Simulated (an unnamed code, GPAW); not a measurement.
**Geometry or basis: what sets the conductance of CO in line between two Sn chains**

Aim: the conductance of CO in line between two Sn chains after relaxation, and whether geometry, basis or functional moves it most.

Main program and level: GPAW 26.7.0 and the unnamed code; unnamed-code plane waves; relaxation of the junction with the lead ends held, in the first sound run; inputs show where later runs differ.

### Step 1. Set-up

The cell holds 14 atoms: 12 Sn, 1 C and 1 O. Cell: a = 9.000 Å, b = 9.000 Å, c = 35.224 Å, α = 90.0°, β = 90.0°, γ = 90.0°. Regions: left lead, 6 atoms (6 Sn); channel, 2 atoms (1 C and 1 O); right lead, 6 atoms (6 Sn). Vacuum lies along a and b. The structure is stacked along c, and the current runs across the ab planes.

### Step 2. Relaxing the atoms

Transmission follows bond lengths closely, so the atoms between the held lead ends are relaxed first, from a slightly shaken start that lets symmetry break.

Input file input.yaml:

```yaml
crystal:
  lattice:
    - [9.0, 0.0, 0.0]
    - [0.0, 9.0, 0.0]
    - [0.0, 0.0, 35.2237]
  atoms:
    - { symbol: Sn, position: [0.5, 0.5, 0.0390362171] }
    - { symbol: Sn, position: [0.5, 0.5, 0.1171086513] }
    - { symbol: Sn, position: [0.5, 0.5, 0.1951810855] }
    - { symbol: Sn, position: [0.5, 0.5, 0.2732535196] }
    - { symbol: Sn, position: [0.5023183992, 0.4967350861, 0.3499858132] }
    - { symbol: Sn, position: [0.4902500981, 0.4988225595, 0.4304609735] }
    - { symbol: C, position: [0.5001102421, 0.5017061468, 0.4859681733] }
    - { symbol: O, position: [0.4970595138, 0.5088409557, 0.5172821922] }
    - { symbol: Sn, position: [0.5012451769, 0.5091319361, 0.5705043033] }
    - { symbol: Sn, position: [0.5003809817, 0.4982937349, 0.6489589621] }
    - { symbol: Sn, position: [0.5, 0.5, 0.7267464804] }
    - { symbol: Sn, position: [0.5, 0.5, 0.8048189145] }
    - { symbol: Sn, position: [0.5, 0.5, 0.8828913487] }
    - { symbol: Sn, position: [0.5, 0.5, 0.9609637829] }
kpoints:
  mp_grid: { grid: [1, 1, 2] }
hamiltonian:
  xc: pbe
scf:
  occupations: { method: fermi_dirac, width: 0.1 }
relax:
  f_tol: 0.03
  max_steps: 80
  constraints: [{ sites: [0, 1, 2, 3, 10, 11, 12, 13] }]
```

Launch:

```sh
$ dft run input.yaml --threads 4 --pin off --max-ram 8192MiB --backend cpu --events-out ev --progress --plain --runs-dir out
```

Numbers of over 12 decimals in the logs are rounded to 6 here.

Log:

```text
Engine: dft, aarch64-unknown-linux-gnu
Pseudopotentials: kind: paw
Pseudopotential: Sn, paw, valence charge 14, recommended cutoff 420 eV (normal), Sn.paw
Pseudopotential: C, paw, valence charge 4, recommended cutoff 420 eV (normal), C.paw
Pseudopotential: O, paw, valence charge 6, recommended cutoff 420 eV (normal), O.paw
Functional definition: PBE
  parameter kappa = 0.804
  parameter beta = 0.066725
  exchange = pbe_x(kappa = kappa, mu = beta*pi^2/3)
  correlation = pbe_c(beta = beta)
Crystal: 14 atoms, lattice volume = 2853.120 Å³
Basis set: ecut = 420 eV, 55729 PW (Γ), exchange–correlation on 128×128×480 points (8 copies of the dense FFT grid, shifted against one another)
Bands: 107, of which v1, the nominal top of the filled ones, is band 89 counted from 1 (88 counted from 0)
Symmetry: 1 space group operations
Space group: P1 (ITA 1), of the structure as read, at distance tolerance 1.4e-4 Å
k-points: 2
Non-local potential: Sn, projectors of the file, l = 0: 2, l = 1: 2, l = 2: 2, l = 3: 2
Non-local potential: C, projectors of the file, l = 0: 2, l = 1: 2, l = 2: 1
Non-local potential: O, projectors of the file, l = 0: 2, l = 1: 2, l = 2: 1
PAW form: soft (Blöchl's): semilocal exchange-correlation on the pseudo side does not see the compensation charge
PAW one-centre angular grid: Sn, 590 points (default); XC on 64 Gauss nodes
PAW one-centre angular grid: C, 110 points (default); XC on 64 Gauss nodes
PAW one-centre angular grid: O, 110 points (default); XC on 64 Gauss nodes
Initial density: superposition of atomic densities (neutral atoms: chi_scale 0, normalization atom), corrected by the library's trained network
Initial wavefunctions: pseudopotential atomic-orbital guess
Functional: x = pbe(κ = 0.804, μ = 0.219515), c = pbe(β = 0.066725)
SCF iter   1: F=—  HF=-73088.553386 eV  |F-HF|=—  |Δ(HF+E_count)|=         —  Δρ=5.82e-3  dr2=1.55e1  ethr=1.77e-3  ⟨swp⟩=7.0  Hψ=916  notcnv=0
preconditioner: auto → LDOS  [metal: Δε(μ)=0.124 eV  Ē_g=5.648 eV  σ=0.100 eV  W_gap=0.30  n_scr=262 (ndim 8)  ℏωp=5.1 eV  f_vac=0.725  D(μ)=13.42/eV (n_scr^D=38)  β→1.0]
SCF iter   2: F=—  HF=-73087.859565 eV  |F-HF|=—  |Δ(HF+E_count)|=   6.94e-1  Δρ=2.73e-3  dr2=8.95e-1  ethr=1.77e-3  ⟨swp⟩=3.5  Hψ=373  notcnv=0
SCF iter   3: F=—  HF=-73087.823984 eV  |F-HF|=—  |Δ(HF+E_count)|=   3.56e-2  Δρ=1.32e-3  dr2=1.45e-1  ethr=5.03e-4  ⟨swp⟩=3.0  Hψ=464  notcnv=0
SCF iter   4: F=—  HF=-73087.801940 eV  |F-HF|=—  |Δ(HF+E_count)|=   2.20e-2  Δρ=2.59e-4  dr2=5.30e-3  ethr=8.13e-5  ⟨swp⟩=2.0  Hψ=390  notcnv=0
SCF iter   5: F=—  HF=-73087.803805 eV  |F-HF|=—  |Δ(HF+E_count)|=   1.86e-3  Δρ=1.03e-4  dr2=5.85e-4  ethr=2.98e-6  ⟨swp⟩=2.0  Hψ=384  notcnv=0
SCF iter   6: F=—  HF=-73087.803926 eV  |F-HF|=—  |Δ(HF+E_count)|=   1.22e-4  Δρ=3.40e-5  dr2=5.71e-5  ethr=3.29e-7  ⟨swp⟩=2.0  Hψ=390  notcnv=0
SCF iter   7: F=-73087.803923 eV  HF=-73087.803922 eV  |F-HF|=1.18e-6  |Δ(HF+E_count)|=   4.42e-6  Δρ=8.15e-6  dr2=3.73e-6  ethr=1.26e-8  ⟨swp⟩=6.0  Hψ=849  notcnv=0
SCF 1 converged in 7 iterations: F = -73087.803923 eV  dr2 = 3.73e-6
  greatest PAW one-centre occupation: 0.992 electrons in one spin orbital (limit 2), on the Sn atom at site 8 (counted from 0), in its partial waves of l = 2
relax step   1: F+E_penalty+E_count = -73087.80392297 eV  Δ(F+E_penalty+E_count) = +0.000e0 eV  max|allowed force component| = 1.155e1 eV/Å  Δτ_max = 0.0000 Å  (7 SCF iters, dr2 threshold 2.25e-5 eV, accepted)
Initial density: handed on by an earlier stage of this run
Initial wavefunctions: those handed on with the density
iter 1 solved again at ethr=3.60e-4 eV; its pass at ethr=3.10e-3 eV (dr2=6.40e-1 eV) is discarded
SCF iter   1: F=—  HF=-73089.168817 eV  |F-HF|=—  |Δ(HF+E_count)|=         —  Δρ=4.75e-3  dr2=6.39e-1  ethr=3.60e-4  ⟨swp⟩=1.0  Hψ=962  notcnv=0
preconditioner: auto → LDOS  [metal: Δε(μ)=0.092 eV  Ē_g=5.601 eV  σ=0.100 eV  W_gap=0.23  n_scr=262 (ndim 8)  ℏωp=5.1 eV  f_vac=0.716  D(μ)=13.95/eV (n_scr^D=38)  β→1.0]
SCF iter   2: F=—  HF=-73089.047248 eV  |F-HF|=—  |Δ(HF+E_count)|=   1.22e-1  Δρ=1.91e-3  dr2=8.96e-2  ethr=3.59e-4  ⟨swp⟩=3.5  Hψ=444  notcnv=0
SCF iter   3: F=—  HF=-73089.039526 eV  |F-HF|=—  |Δ(HF+E_count)|=   7.72e-3  Δρ=6.24e-4  dr2=2.03e-2  ethr=5.04e-5  ⟨swp⟩=2.0  Hψ=462  notcnv=0
SCF iter   4: F=—  HF=-73089.036810 eV  |F-HF|=—  |Δ(HF+E_count)|=   2.72e-3  Δρ=2.56e-4  dr2=2.47e-3  ethr=1.14e-5  ⟨swp⟩=2.0  Hψ=389  notcnv=0
SCF iter   5: F=—  HF=-73089.036922 eV  |F-HF|=—  |Δ(HF+E_count)|=   1.12e-4  Δρ=7.22e-5  dr2=2.31e-4  ethr=1.39e-6  ⟨swp⟩=2.0  Hψ=394  notcnv=0
SCF iter   6: F=-73089.036987 eV  HF=-73089.036991 eV  |F-HF|=3.43e-6  |Δ(HF+E_count)|=   6.83e-5  Δρ=1.94e-5  dr2=1.90e-5  ethr=5.62e-8  ⟨swp⟩=3.0  Hψ=854  notcnv=0
SCF 2 converged in 6 iterations: F = -73089.036987 eV  dr2 = 1.90e-5
relax step   2: F+E_penalty+E_count = -73089.03698727 eV  Δ(F+E_penalty+E_count) = -1.233e0 eV  max|allowed force component| = 1.926e0 eV/Å  Δτ_max = 0.1901 Å  (6 SCF iters, dr2 threshold 1.00e-4 eV, accepted)
SCF iter   1: F=—  HF=-73089.358112 eV  |F-HF|=—  |Δ(HF+E_count)|=         —  Δρ=2.43e-3  dr2=1.71e-1  ethr=2.91e-3  ⟨swp⟩=5.0  Hψ=613  notcnv=0
preconditioner: auto → LDOS  [metal: Δε(μ)=0.097 eV  Ē_g=5.584 eV  σ=0.100 eV  W_gap=0.24  n_scr=262 (ndim 8)  ℏωp=5.1 eV  f_vac=0.717  D(μ)=13.91/eV (n_scr^D=38)  β→1.0]
SCF iter   2: F=—  HF=-73089.338493 eV  |F-HF|=—  |Δ(HF+E_count)|=   1.96e-2  Δρ=8.30e-4  dr2=2.89e-2  ethr=9.62e-5  ⟨swp⟩=2.0  Hψ=462  notcnv=0
SCF iter   3: F=—  HF=-73089.336755 eV  |F-HF|=—  |Δ(HF+E_count)|=   1.74e-3  Δρ=4.25e-4  dr2=1.10e-2  ethr=1.63e-5  ⟨swp⟩=2.0  Hψ=428  notcnv=0
SCF iter   4: F=—  HF=-73089.334693 eV  |F-HF|=—  |Δ(HF+E_count)|=   2.06e-3  Δρ=1.63e-4  dr2=1.11e-3  ethr=6.18e-6  ⟨swp⟩=2.0  Hψ=307  notcnv=0
SCF iter   5: F=—  HF=-73089.334608 eV  |F-HF|=—  |Δ(HF+E_count)|=   8.48e-5  Δρ=5.02e-5  dr2=1.25e-4  ethr=6.24e-7  ⟨swp⟩=2.0  Hψ=312  notcnv=0
SCF iter   6: F=-73089.334595 eV  HF=-73089.334599 eV  |F-HF|=3.61e-6  |Δ(HF+E_count)|=   9.41e-6  Δρ=1.16e-5  dr2=7.53e-6  ethr=5.62e-8  ⟨swp⟩=3.0  Hψ=847  notcnv=0
SCF 3 converged in 6 iterations: F = -73089.334595 eV  dr2 = 7.53e-6
relax step   3: F+E_penalty+E_count = -73089.33459523 eV  Δ(F+E_penalty+E_count) = -2.976e-1 eV  max|allowed force component| = 1.871e0 eV/Å  Δτ_max = 0.1948 Å  (6 SCF iters, dr2 threshold 1.00e-4 eV, accepted)
[... from here on, the SCF cycles and remarks between the steps are left out ...]
[...]
relax step  27: F+E_penalty+E_count = -73093.28907726 eV  Δ(F+E_penalty+E_count) = -4.675e-2 eV  max|allowed force component| = 3.199e-1 eV/Å  Δτ_max = 0.1920 Å  (6 SCF iters, dr2 threshold 5.52e-5 eV, accepted)
relax step  28: F+E_penalty+E_count = -73093.28356538 eV  Δ(F+E_penalty+E_count) = +5.512e-3 eV  max|allowed force component| = 1.418e0 eV/Å  Δτ_max = 0.1904 Å  (5 SCF iters, dr2 threshold 1.00e-4 eV, rejected (line search))
relax step  29: F+E_penalty+E_count = -73093.30938543 eV  Δ(F+E_penalty+E_count) = -2.031e-2 eV  max|allowed force component| = 1.560e-1 eV/Å  Δτ_max = 0.0952 Å  (8 SCF iters, accepted)
relax step  30: F+E_penalty+E_count = -73093.32183613 eV  Δ(F+E_penalty+E_count) = -1.245e-2 eV  max|allowed force component| = 8.391e-2 eV/Å  Δτ_max = 0.1000 Å  (6 SCF iters, dr2 threshold 5.79e-6 eV, accepted)
relax step  31: F+E_penalty+E_count = -73093.32114920 eV  Δ(F+E_penalty+E_count) = +6.869e-4 eV  max|allowed force component| = 6.001e-2 eV/Å  Δτ_max = 0.0764 Å  (7 SCF iters, dr2 threshold 1.67e-6 eV, rejected (line search))
relax step  32: F+E_penalty+E_count = -73093.32392653 eV  Δ(F+E_penalty+E_count) = -2.090e-3 eV  max|allowed force component| = 4.134e-2 eV/Å  Δτ_max = 0.0382 Å  (8 SCF iters, accepted)
relax step  33: F+E_penalty+E_count = -73093.32448302 eV  Δ(F+E_penalty+E_count) = -5.565e-4 eV  max|allowed force component| = 6.627e-3 eV/Å  Δτ_max = 0.0525 Å  (8 SCF iters, accepted)
relax step  34: F+E_penalty+E_count = -73093.32486485 eV  Δ(F+E_penalty+E_count) = -3.818e-4 eV  max|allowed force component| = 1.957e-2 eV/Å  Δτ_max = 0.0632 Å  (8 SCF iters, accepted)
relax step  35: F+E_penalty+E_count = -73093.32258248 eV  Δ(F+E_penalty+E_count) = +2.282e-3 eV  max|allowed force component| = 3.348e-1 eV/Å  Δτ_max = 0.1467 Å  (9 SCF iters, rejected (line search))
relax step  36: F+E_penalty+E_count = -73093.32470836 eV  Δ(F+E_penalty+E_count) = +1.565e-4 eV  max|allowed force component| = 1.683e-1 eV/Å  Δτ_max = 0.0718 Å  (8 SCF iters, rejected (line search))
relax step  37: F+E_penalty+E_count = -73093.32476594 eV  Δ(F+E_penalty+E_count) = +9.891e-5 eV  max|allowed force component| = 9.236e-2 eV/Å  Δτ_max = 0.0352 Å  (8 SCF iters, rejected (line search))
relax step  38: F+E_penalty+E_count = -73093.32519159 eV  Δ(F+E_penalty+E_count) = -3.267e-4 eV  max|allowed force component| = 3.691e-2 eV/Å  Δτ_max = 0.0168 Å  (7 SCF iters, accepted)
relax step  39: F+E_penalty+E_count = -73093.32560998 eV  Δ(F+E_penalty+E_count) = -4.184e-4 eV  max|allowed force component| = 1.054e-1 eV/Å  Δτ_max = 0.0823 Å  (7 SCF iters, dr2 threshold 1.36e-6 eV, accepted)
relax step  40: F+E_penalty+E_count = -73093.32580490 eV  Δ(F+E_penalty+E_count) = -1.949e-4 eV  max|allowed force component| = 1.369e-1 eV/Å  Δτ_max = 0.0520 Å  (6 SCF iters, dr2 threshold 1.11e-5 eV, accepted)
relax step  41: F+E_penalty+E_count = -73093.32605528 eV  Δ(F+E_penalty+E_count) = -2.504e-4 eV  max|allowed force component| = 1.396e-1 eV/Å  Δτ_max = 0.0543 Å  (5 SCF iters, dr2 threshold 1.87e-5 eV, accepted)
relax step  42: F+E_penalty+E_count = -73093.32639894 eV  Δ(F+E_penalty+E_count) = -3.437e-4 eV  max|allowed force component| = 3.578e-2 eV/Å  Δτ_max = 0.0356 Å  (5 SCF iters, dr2 threshold 1.95e-5 eV, accepted)
relax step  43: F+E_penalty+E_count = -73093.32673466 eV  Δ(F+E_penalty+E_count) = -3.357e-4 eV  max|allowed force component| = 2.672e-2 eV/Å  Δτ_max = 0.0478 Å  (8 SCF iters, accepted)
relax step  44: F+E_penalty+E_count = -73093.32615219 eV  Δ(F+E_penalty+E_count) = +5.825e-4 eV  max|allowed force component| = 5.449e-2 eV/Å  Δτ_max = 0.0982 Å  (8 SCF iters, rejected (line search))
SCF iter   1: F=—  HF=-73093.327985 eV  |F-HF|=—  |Δ(HF+E_count)|=         —  Δρ=5.98e-4  dr2=6.06e-3  ethr=4.47e-5  ⟨swp⟩=4.0  Hψ=574  notcnv=0
preconditioner: auto → LDOS  [metal: Δε(μ)=0.197 eV  Ē_g=5.642 eV  σ=0.100 eV  W_gap=0.45  n_scr=262 (ndim 8)  ℏωp=5.1 eV  f_vac=0.719  D(μ)=13.66/eV (n_scr^D=38)  β→1.0]
SCF iter   2: F=—  HF=-73093.327345 eV  |F-HF|=—  |Δ(HF+E_count)|=   6.39e-4  Δρ=2.57e-4  dr2=2.38e-3  ethr=3.41e-6  ⟨swp⟩=3.0  Hψ=428  notcnv=0
SCF iter   3: F=—  HF=-73093.326861 eV  |F-HF|=—  |Δ(HF+E_count)|=   4.85e-4  Δρ=6.12e-5  dr2=2.15e-4  ethr=1.34e-6  ⟨swp⟩=2.0  Hψ=392  notcnv=0
SCF iter   4: F=—  HF=-73093.326852 eV  |F-HF|=—  |Δ(HF+E_count)|=   8.52e-6  Δρ=2.73e-5  dr2=4.63e-5  ethr=1.21e-7  ⟨swp⟩=2.0  Hψ=394  notcnv=0
SCF iter   5: F=—  HF=-73093.327039 eV  |F-HF|=—  |Δ(HF+E_count)|=   1.86e-4  Δρ=1.34e-5  dr2=1.29e-5  ethr=2.60e-8  ⟨swp⟩=2.0  Hψ=400  notcnv=0
SCF iter   6: F=—  HF=-73093.327040 eV  |F-HF|=—  |Δ(HF+E_count)|=   1.15e-6  Δρ=6.31e-6  dr2=2.57e-6  ethr=7.26e-9  ⟨swp⟩=2.0  Hψ=388  notcnv=0
SCF iter   7: F=—  HF=-73093.327040 eV  |F-HF|=—  |Δ(HF+E_count)|=   3.21e-7  Δρ=2.14e-6  dr2=2.44e-7  ethr=1.44e-9  ⟨swp⟩=2.0  Hψ=388  notcnv=0
SCF iter   8: F=-73093.327040 eV  HF=-73093.327040 eV  |F-HF|=2.69e-9  |Δ(HF+E_count)|=   9.98e-8  Δρ=7.49e-7  dr2=2.43e-8  ethr=5.62e-11  ⟨swp⟩=5.0  Hψ=774  notcnv=0
SCF 45 converged in 8 iterations: F = -73093.327040 eV  dr2 = 2.43e-8
relax step  45: F+E_penalty+E_count = -73093.32704023 eV  Δ(F+E_penalty+E_count) = -3.056e-4 eV  max|allowed force component| = 2.946e-2 eV/Å  Δτ_max = 0.0475 Å  (8 SCF iters, accepted)
SCF converged after 8 iterations
Free energy (F): -73093.327040 eV
Harris-Foulkes:  -73093.327040 eV  (|F-HF|=2.69e-9)
Internal energy: -73092.880706 eV  (E = F + TS)
E sigma→0 (E₀):  -73093.103873 eV
Entropy (-TS):   -0.446334 eV (-31.881 meV/atom)
Fermi energy:    -2.584529 eV
--- Per-component energies (eV) ---
  E_band       = -3295.905650
  E_kinetic    = 2478.199687
  E_local      = -38637.304743  (includes V_loc(G=0)·N_el)
  E_nonlocal   = -315.484546
  E_hartree    = 19366.663496
  E_xc         = -4695.199971
  E_vxc        = -1279.236214  (∫ρ·V_xc dr)
  E_paw        = -49873.648305  (= ΣΔE_a)
  E_vpaw       = -4275.409217  (= ΣTr[D̂ρ^β])
  E_aug_tail   = 0.002433  (compensation charges beyond the density's cutoff)
  E_ewald      = -1416.108756
  E_smearing   = -0.446334  (= −TS)
  E_closure    = 0.000000  (closes the sum)
  Σ components = -73093.327040   (vs F -73093.327040, Δ=0.00e0)
--- Forces (eV/Å), atoms counted from 1 ---
  atom   1  Sn    -0.00194374     0.00700634     0.00510514
  atom   2  Sn    -0.00137194    -0.00973490    -0.02297326
  atom   3  Sn     0.01101982    -0.01287563    -0.78914815
  atom   4  Sn    -0.00778049     0.02646356     0.92820707
  atom   5  Sn    -0.00806709    -0.00167324     0.00418912
  atom   6  Sn     0.00008591    -0.00193201     0.00050157
  atom   7  C      0.01641864    -0.00242506    -0.02945864
  atom   8  O     -0.00843133    -0.00404582     0.02654379
  atom   9  Sn    -0.00013221     0.00129493    -0.00101155
  atom  10  Sn     0.00070538    -0.00285083    -0.00282608
  atom  11  Sn    -0.00231090     0.00264047    -0.05240813
  atom  12  Sn     0.00443097    -0.00645511    -0.27575675
  atom  13  Sn    -0.00368929     0.00939867     0.08217812
  atom  14  Sn     0.00105572    -0.00491787     0.12685758
  max |Σ_I F_I| component: 1.06e-4 eV/Å
--- Relaxed structure (45 steps of the walk, 39 accepted, 0 SCFs on fresh bases) ---
  F+E_penalty+E_count = -73093.32704023 eV   max|allowed force component| = 2.946e-2 eV/Å
  atoms:
    - { symbol: Sn, position: [0.5, 0.5, 0.0390362171] }
    - { symbol: Sn, position: [0.5, 0.5, 0.117109] }
    - { symbol: Sn, position: [0.5, 0.5, 0.1951810855] }
    - { symbol: Sn, position: [0.5, 0.5, 0.2732535196] }
    - { symbol: Sn, position: [0.676309, 0.489649, 0.340535] }
    - { symbol: Sn, position: [0.333002, 0.489509, 0.342254] }
    - { symbol: C, position: [0.507018, 0.483606, 0.391540] }
    - { symbol: O, position: [0.511159, 0.481959, 0.424866] }
    - { symbol: Sn, position: [0.498945, 0.666362, 0.658929] }
    - { symbol: Sn, position: [0.498669, 0.335685, 0.658670] }
    - { symbol: Sn, position: [0.5, 0.5, 0.7267464804] }
    - { symbol: Sn, position: [0.5, 0.5, 0.8048189145] }
    - { symbol: Sn, position: [0.5, 0.5, 0.8828913487] }
    - { symbol: Sn, position: [0.5, 0.5, 0.9609637829] }
```

The job ended after 7.1 min (4 threads of Arm Neoverse V1, shared host; peak memory 3.5 GiB).

Relaxation path (22 of 45):

```
step  energy less that of the first step (eV)  largest force component (eV/Å)
   1                                   0.0000                         11.5458
   3                                  -1.5307                          1.8706
   5                                  -2.2760                          1.9902
   7                                  -2.9880                          1.4660
   9                                  -3.4966                          0.3429
  11                                  -3.8030                          0.2619
  14                                  -4.1685                          0.3632
  16                                  -4.3675                          0.2568
  18                                  -4.5927                          0.4119
  20                                  -4.8990                          0.5774
  22                                  -5.1852                          0.3044
  24                                  -5.3415                          0.2177
  26                                  -5.4384                          0.2549
  28                                  -5.4796                          1.4180
  30                                  -5.5179                          0.0839
  32                                  -5.5200                          0.0413
  35                                  -5.5187                          0.3348
  37                                  -5.5208                          0.0924
  39                                  -5.5217                          0.1054
  41                                  -5.5221                          0.1396
  43                                  -5.5228                          0.0267
  45                                  -5.5231                          0.0295
```

Relaxation steps 28, 31, 35, 36, 37, 44 were tried and not accepted.

The atoms that moved most (Å):

```
atom      dx      dy      dz  length
 Sn9  -0.021   1.415   3.115   3.421
 Sn6  -1.415  -0.084  -3.107   3.415
  C7   0.062  -0.163  -3.326   3.331
  O8   0.127  -0.242  -3.255   3.267
 Sn5   1.566  -0.064  -0.333   1.602
Sn10  -0.015  -1.463   0.342   1.503
```

Final coordinates:

```cif
data_structure
_symmetry_space_group_name_H-M 'P 1'
_symmetry_Int_Tables_number 1
_cell_length_a 9.0000
_cell_length_b 9.0000
_cell_length_c 35.2237
_cell_angle_alpha 90.000
_cell_angle_beta 90.000
_cell_angle_gamma 90.000
_cell_volume 2853.12
loop_
_atom_site_label
_atom_site_type_symbol
_atom_site_fract_x
_atom_site_fract_y
_atom_site_fract_z
_atom_site_occupancy
Sn1 Sn 0.50000 0.50000 0.03904 1
Sn2 Sn 0.50000 0.50000 0.11711 1
Sn3 Sn 0.50000 0.50000 0.19518 1
Sn4 Sn 0.50000 0.50000 0.27325 1
Sn5 Sn 0.67631 0.48965 0.34053 1
Sn6 Sn 0.33300 0.48951 0.34225 1
C7 C 0.50702 0.48361 0.39154 1
O8 O 0.51116 0.48196 0.42487 1
Sn9 Sn 0.49895 0.66636 0.65893 1
Sn10 Sn 0.49867 0.33569 0.65867 1
Sn11 Sn 0.50000 0.50000 0.72675 1
Sn12 Sn 0.50000 0.50000 0.80482 1
Sn13 Sn 0.50000 0.50000 0.88289 1
Sn14 Sn 0.50000 0.50000 0.96096 1
```

This step gave:

| Item | Value |
| --- | --- |
| free energy | -73093.3270 eV |
| smearing term TS | 0.4463 eV |
| symmetry operations | 1 |

The relaxation lowered the energy of the cell by 5.52 eV.

(Part 1 of 4 ends here.)

[Logs are printed without paths, hosts, clocks, repeated set-up lines and the standing remarks that a program may print on its own settings, such as how far it seeks lower states.]

[Hosts, paths, dates, database ids (printed as entryN), source tags and the programs' standing remarks are cut or masked in the printed files.]
